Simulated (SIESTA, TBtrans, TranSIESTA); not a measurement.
# Green-function transport: 11 atomic layers of GaSb(001), Sb-terminated, between Mo(100) leads (relaxed at zero bias, lead layers held), part 2 of 2

Aim: how much does the transmission of 11 atomic layers of GaSb(001), Sb-terminated, between Mo(100) leads (relaxed at zero bias, lead layers held) hang on the level of theory, and what does each level cost? The current runs along the third cell vector; the first and last atoms are layers of the leads.

SIESTA 5.4.2, TranSIESTA 5.4.2 and TBtrans 5.4.2; PBE, numerical atomic orbitals (DZP), PseudoDojo norm-conserving files converted to PSML; other levels are named step by step (the session's first sound run).

So far, conductance (G₀): step 6 (transmission at zero bias) 0.124. Also open channels of the lead: step 6 3.32.

## 8. T(E) at 0 V

This step: PBE, numerical atomic orbitals (SZP), PseudoDojo norm-conserving files converted to PSML; Hamiltonian of the periodic cell between leads' self-energies (TBtrans 5.4.2).

The input, TBT.fdf:

```
TS.Voltage 0 eV
TBT.HS DEV.TSHS
%block TBT.k
  12 0 0 0.0
  0 12 0 0.0
  0 0 1 0.0
%endblock TBT.k
%block TBT.Contour.line
  from -0.62 eV to 0.62 eV
  delta 0.04 eV
  method mid-rule
%endblock TBT.Contour.line
TBT.T.Bulk true
TBT.DOS.Gf true
TBT.T.Eig 0
TBT.Elecs.Eta 0.0001 eV
%include DEV.fdf
```

Launch:

```console
> OMP_NUM_THREADS=1 mpirun -n 4 tbtrans TBT.fdf > szp.tbt0.out
```

Run time: 70 s. Hardware: 4 MPI ranks of Arm Neoverse V2, shared host; peak memory 0.23 GiB.

One spin. The transmission by energy, zero at the Fermi level:

| energy (eV) | transmission |
| --- | --- |
| -0.600 | 0.0810 |
| -0.560 | 0.0714 |
| -0.520 | 0.107 |
| -0.480 | 0.0631 |
| -0.440 | 0.0713 |
| -0.400 | 0.0868 |
| -0.360 | 0.110 |
| -0.320 | 0.102 |
| -0.280 | 0.150 |
| -0.240 | 0.183 |
| -0.200 | 0.185 |
| -0.160 | 0.186 |
| -0.120 | 0.178 |
| -0.080 | 0.156 |
| -0.040 | 0.129 |
| 0.000 | 0.119 |
| 0.040 | 0.116 |
| 0.080 | 0.113 |
| 0.120 | 0.104 |
| 0.160 | 0.0939 |
| 0.200 | 0.102 |
| 0.240 | 0.112 |
| 0.280 | 0.111 |
| 0.320 | 0.107 |
| 0.360 | 0.117 |
| 0.400 | 0.127 |
| 0.440 | 0.139 |
| 0.480 | 0.152 |
| 0.520 | 0.152 |
| 0.560 | 0.143 |
| 0.600 | 0.147 |

The conductance is 0.124 G0, within 0.5 % of that of the case periodic cell. The thermopower is positive, since T(E) falls through the Fermi level. Per area that is a resistance of 0.0209 Ω µm².

## 9. Self-consistent junction, 0 V, case functional LDA, periodic cell

This step: LDA, numerical atomic orbitals (DZP), PseudoDojo norm-conserving files converted to PSML; periodic run of the junction (SIESTA 5.4.2).

Changed here: functional LDA, periodic cell. The functional moves the levels of the channel against the Fermi level. The electrode was run again at this level first.

The input, DEV.fdf:

```
SystemLabel DEV
NumberOfAtoms 37
NumberOfSpecies 3
%block ChemicalSpeciesLabel
  1 42 Mo
  2 51 Sb
  3 31 Ga
%endblock ChemicalSpeciesLabel
LatticeConstant 1.0 Ang
%block LatticeVectors
  4.468915 0.000000 0.000000
  0.000000 4.468915 0.000000
  0.000000 0.000000 38.318510
%endblock LatticeVectors
AtomicCoordinatesFormat Ang
%block AtomicCoordinatesAndAtomicSpecies
  0.000000 0.000000 0.790000 1
  2.234457 2.234457 0.790000 1
  2.234457 0.000000 2.370000 1
  0.000000 2.234457 2.370000 1
  0.000000 0.000000 3.950000 1
  2.234457 2.234457 3.950000 1
  2.234457 0.000000 5.530000 1
  0.000000 2.234457 5.530000 1
  -0.000001 -0.000000 7.097716 1
  2.234458 2.234457 7.144767 1
  2.234457 -0.000000 8.609359 1
  0.000006 2.234460 8.594203 1
  -0.000000 0.000000 10.363933 2
  2.234457 -0.000000 12.128811 3
  2.234457 2.234457 13.694893 2
  -0.000000 2.234457 15.278515 3
  -0.000000 -0.000000 16.827379 2
  2.234457 -0.000000 18.368825 3
  2.234457 2.234457 19.910307 2
  -0.000000 2.234458 21.458131 3
  -0.000002 0.000000 23.040405 2
  2.234455 -0.000001 24.602930 3
  2.234457 2.234458 26.371718 2
  2.234452 -0.000001 28.134730 1
  -0.000002 2.234457 28.146744 1
  -0.000003 -0.000001 29.597267 1
  2.234456 2.234457 29.639812 1
  2.234457 -0.000001 31.217193 1
  -0.000001 2.234457 31.210775 1
  0.000000 0.000000 32.788510 1
  2.234457 2.234457 32.788510 1
  2.234457 0.000000 34.368510 1
  0.000000 2.234457 34.368510 1
  0.000000 0.000000 35.948510 1
  2.234457 2.234457 35.948510 1
  2.234457 0.000000 37.528510 1
  0.000000 2.234457 37.528510 1
%endblock AtomicCoordinatesAndAtomicSpecies
XC.Functional LDA
XC.Authors PW92
PAO.BasisSize DZP
PAO.EnergyShift 0.01 Ry
PAO.SplitNorm 0.15
Mesh.Cutoff 300 Ry
ElectronicTemperature 300 K
Spin non-polarized
MaxSCFIterations 200
SCF.MustConverge true
SCF.DM.Tolerance 0.0001
SCF.H.Tolerance 0.001 eV
SCF.Mixer.Method Pulay
SCF.Mixer.Weight 0.05
SCF.Mixer.History 10
WriteMullikenPop 1
%block kgrid.MonkhorstPack
  6 0 0 0.0
  0 6 0 0.0
  0 0 2 0.0
%endblock kgrid.MonkhorstPack
%block TS.Elecs
  Left
  Right
%endblock TS.Elecs
%block TS.Elec.Left
  HS ELEC.TSHS
  DM-init bulk
  chemical-potential Left
  semi-inf-direction -A3
  electrode-position 1
  bulk true
  Eta 0.0001 eV
  Out-of-core true
  tbt.Out-of-core false
%endblock TS.Elec.Left
%block TS.Elec.Right
  HS ELEC.TSHS
  DM-init bulk
  chemical-potential Right
  semi-inf-direction +A3
  electrode-position end -1
  bulk true
  Eta 0.0001 eV
  Out-of-core true
  tbt.Out-of-core false
%endblock TS.Elec.Right
%block TS.ChemPots
  Left
  Right
%endblock TS.ChemPots
%block TS.ChemPot.Left
  mu V/2
  contour.eq
    begin
      C-Left
      T-Left
    end
%endblock TS.ChemPot.Left
%block TS.Contour.C-Left
  part circle
  from -80.0 eV + V/2 to -10 kT + V/2
  points 40
  method g-legendre
%endblock TS.Contour.C-Left
%block TS.Contour.T-Left
  part tail
  from prev to inf
  points 10
  method g-fermi
%endblock TS.Contour.T-Left
%block TS.ChemPot.Right
  mu -V/2
  contour.eq
    begin
      C-Right
      T-Right
    end
%endblock TS.ChemPot.Right
%block TS.Contour.C-Right
  part circle
  from -80.0 eV - V/2 to -10 kT - V/2
  points 40
  method g-legendre
%endblock TS.Contour.C-Right
%block TS.Contour.T-Right
  part tail
  from prev to inf
  points 10
  method g-fermi
%endblock TS.Contour.T-Right
TS.Elecs.Neglect.Principal true
TS.Contours.Eq.Pole 2.5 eV
%block TS.Contours.nEq
  neq
%endblock TS.Contours.nEq
%block TS.Contour.nEq.neq
  part line
  from -|V|/2 - 5 kT to |V|/2 + 5 kT
  delta 0.02 eV
  method mid-rule
%endblock TS.Contour.nEq.neq
Diag.ParallelOverK true
SaveElectrostaticPotential true
DM.UseSaveDM true
SolutionMethod diagon
TS.HS.Save true
```

Launch:

```console
> OMP_NUM_THREADS=1 mpirun -n 4 siesta DEV.fdf > lda.scf0.out
```

The job ended after 9 min (4 MPI ranks; peak memory 1.8 GiB).

Counted from each run's Fermi level, the end layer's on-site energies lie 0.067 eV from those of the bulk electrode, a step that scatters a little. The largest force on an atom between the electrode layers is 0.43 eV/Å.

## 10. T(E) at 0 V (run 2)

This step: LDA, numerical atomic orbitals (DZP), PseudoDojo norm-conserving files converted to PSML; Hamiltonian of the periodic cell between leads' self-energies (TBtrans 5.4.2).

TBT.fdf is that of step 8.

Launch:

```console
> OMP_NUM_THREADS=1 mpirun -n 4 tbtrans TBT.fdf > lda.tbt0.out
```

Run time: 3.4 min. Hardware: 4 MPI ranks; peak memory 0.27 GiB.

One spin. Transmission against energy, zero at the Fermi level:

energy (eV), transmission and a bar from the least value:
```
   -0.600      0.104 ###
   -0.560      0.124 #########
   -0.520      0.139 #############
   -0.480      0.104 ###
   -0.440      0.091 
   -0.400      0.098 ##
   -0.360      0.129 ##########
   -0.320      0.110 #####
   -0.280      0.162 ##################
   -0.240      0.201 #############################
   -0.200      0.205 ##############################
   -0.160      0.201 #############################
   -0.120      0.186 #########################
   -0.080      0.143 ##############
   -0.040      0.129 ##########
    0.000      0.121 ########
    0.040      0.118 #######
    0.080      0.120 ########
    0.120      0.123 ########
    0.160      0.125 #########
    0.200      0.144 ##############
    0.240      0.137 ############
    0.280      0.127 #########
    0.320      0.131 ###########
    0.360      0.140 #############
    0.400      0.151 ################
    0.440      0.166 ####################
    0.480      0.173 ######################
    0.520      0.164 ###################
    0.560      0.160 ##################
    0.600      0.160 ##################
```

The conductance is 0.125 G0, 0.89 % over that of the case periodic cell. Per area that is a resistance of 0.0206 Ω µm².

## 11. The junction at zero bias

This step: PBE, numerical atomic orbitals (DZP), PseudoDojo norm-conserving files converted to PSML; periodic run of the junction (SIESTA 5.4.2).

 The transverse mesh named in this case acts in the transmission step alone.

Changes to DEV.fdf since step 9:

```diff
@@ -54,4 +54,4 @@
 %endblock AtomicCoordinatesAndAtomicSpecies
-XC.Functional LDA
-XC.Authors PW92
+XC.Functional GGA
+XC.Authors PBE
 PAO.BasisSize DZP
```

Launch:

```console
> OMP_NUM_THREADS=1 mpirun -n 4 siesta DEV.fdf > dense.scf0.out
```

It took 8.1 min on 4 MPI ranks; peak memory 1.8 GiB.

Counted from each run's Fermi level, the end layer's on-site energies lie 0.066 eV from those of the bulk electrode, a step that scatters a little.

## 12. T(E) at 0 V (run 3)

This step: PBE, numerical atomic orbitals (DZP), PseudoDojo norm-conserving files converted to PSML; Hamiltonian of the periodic cell between leads' self-energies (TBtrans 5.4.2).

Changes to TBT.fdf since step 10:

```diff
@@ -3,4 +3,4 @@
 %block TBT.k
-  12 0 0 0.0
-  0 12 0 0.0
+  24 0 0 0.0
+  0 24 0 0.0
   0 0 1 0.0
```

Launch:

```console
> OMP_NUM_THREADS=1 mpirun -n 4 tbtrans TBT.fdf > dense.tbt0.out
```

Run time: 13 min. Hardware: 4 MPI ranks; peak memory 0.27 GiB.

One spin. Table of transmission by energy, zero at the Fermi level:

| energy (eV) | transmission |
| --- | --- |
| -0.600 | 0.0928 |
| -0.560 | 0.0876 |
| -0.520 | 0.116 |
| -0.480 | 0.0832 |
| -0.440 | 0.0838 |
| -0.360 | 0.100 |
| -0.320 | 0.106 |
| -0.240 | 0.136 |
| -0.200 | 0.144 |
| -0.160 | 0.160 |
| -0.120 | 0.178 |
| -0.080 | 0.162 |
| -0.040 | 0.155 |
| 0.000 | 0.132 |
| 0.040 | 0.125 |
| 0.080 | 0.130 |
| 0.160 | 0.108 |
| 0.200 | 0.115 |
| 0.240 | 0.113 |
| 0.320 | 0.111 |
| 0.360 | 0.108 |
| 0.440 | 0.118 |
| 0.480 | 0.138 |
| 0.520 | 0.146 |
| 0.560 | 0.142 |
| 0.600 | 0.146 |

The conductance is 0.138 G0, 12 % over that of the case periodic cell. Per area that is a resistance of 0.0186 Ω µm².

## 13. Levels compared

This step: transmission of one junction over levels of basis, functional and code, with cost (SIESTA post-processed).

The levels are set side by side. They share one geometry, unless a row names other leads, so they differ by the settings that each row names.

Times from shared hosts; unsound rungs are left out. Ladder, by row:

| level | program | T at E_F, sum over listed spins | conductance (G0) | r.m.s. of T(E) from the first row | core-minutes, all zero-bias steps |
| --- | --- | --- | --- | --- | --- |
| periodic cell | TBtrans | 0.1153 | 0.1241 | 0 | 49.92 |
| basis SZP, periodic cell | TBtrans | 0.1186 | 0.1236 | 0.008979 | 19.82 |
| functional LDA, periodic cell | TBtrans | 0.1208 | 0.1252 | 0.01659 | 52 |
| periodic cell, transverse k mesh 24×24 | TBtrans | 0.1324 | 0.1384 | 0.01924 | 87.95 |

1e-10 stands for smaller values and for energies where a level's lead has no channel. Table of transmission by energy, zero at the Fermi level:

| energy (eV) | periodic cell | basis SZP, periodic cell | functional LDA, periodic cell | periodic cell, transverse k mesh … |
| --- | --- | --- | --- | --- |
| -0.600 | 0.0909 | 0.0810 | 0.104 | 0.0928 |
| -0.520 | 0.111 | 0.107 | 0.139 | 0.116 |
| -0.440 | 0.0780 | 0.0713 | 0.0911 | 0.0838 |
| -0.360 | 0.120 | 0.110 | 0.129 | 0.100 |
| -0.240 | 0.191 | 0.183 | 0.201 | 0.136 |
| -0.160 | 0.186 | 0.186 | 0.201 | 0.160 |
| -0.080 | 0.142 | 0.156 | 0.143 | 0.162 |
| 0.000 | 0.115 | 0.119 | 0.121 | 0.132 |
| 0.080 | 0.110 | 0.113 | 0.120 | 0.130 |
| 0.160 | 0.105 | 0.0939 | 0.125 | 0.108 |
| 0.240 | 0.126 | 0.112 | 0.137 | 0.113 |
| 0.360 | 0.129 | 0.117 | 0.140 | 0.108 |
| 0.440 | 0.147 | 0.139 | 0.166 | 0.118 |
| 0.480 | 0.158 | 0.152 | 0.173 | 0.138 |
| 0.520 | 0.153 | 0.152 | 0.164 | 0.146 |
| 0.600 | 0.144 | 0.147 | 0.160 | 0.146 |

## 14. Results

* conductance, periodic cell: 0.124 G₀
* conductance, basis SZP, periodic cell: 0.124 G₀
* conductance, functional LDA, periodic cell: 0.125 G₀
* conductance, periodic cell, transverse k mesh 24×24: 0.138 G₀
* largest force component left on a free atom in the relaxation shown, at its settings: 0.0591 eV/Å

In words: The conductance is 0.124 G0 by periodic cell and spans 0.124 (basis SZP, periodic cell) to 0.138 G0 (periodic cell, transverse k mesh 24×24) over the 4 levels of the ladder counted here; side tests aren't counted. So the choice hardly matters here. In the case periodic cell the junction passes 3.7 % of what the lead's channels allow. Among rungs that give a conductance the cost spans 20 to 88 core-minutes on shared hosts, where costs within about 30 % count as alike and the number of cycles enters too; among the ladder's rungs the cheapest within 10 % of the conductance by periodic cell is basis SZP, periodic cell, a match at the Fermi level that need not hold over the whole curve. In the case periodic cell T(E) doesn't run one way near the Fermi level; it lies from 0.11 to 0.15 within 0.08 eV. T(E) is not on one transverse mesh throughout (12×12 and 24×24), so differences between cases hold the meshes' errors too. The barrier is strained to the lead's lattice, with one termination and registry; semilocal functionals give it too small a gap. Of the session's 16 records, 4 are not shown: repeated electrode runs and relaxations, cycles of the same form as earlier ones, some side tests of settings, or summaries that rest on unsound runs.

[Logs are printed without paths, hosts, clocks, repeated set-up lines and the standing remarks that a program may print on its own settings, such as how far it seeks lower states.]

[Hosts, paths, dates, database ids (printed as entryN), source tags and the programs' standing remarks are cut or masked in the printed files.]
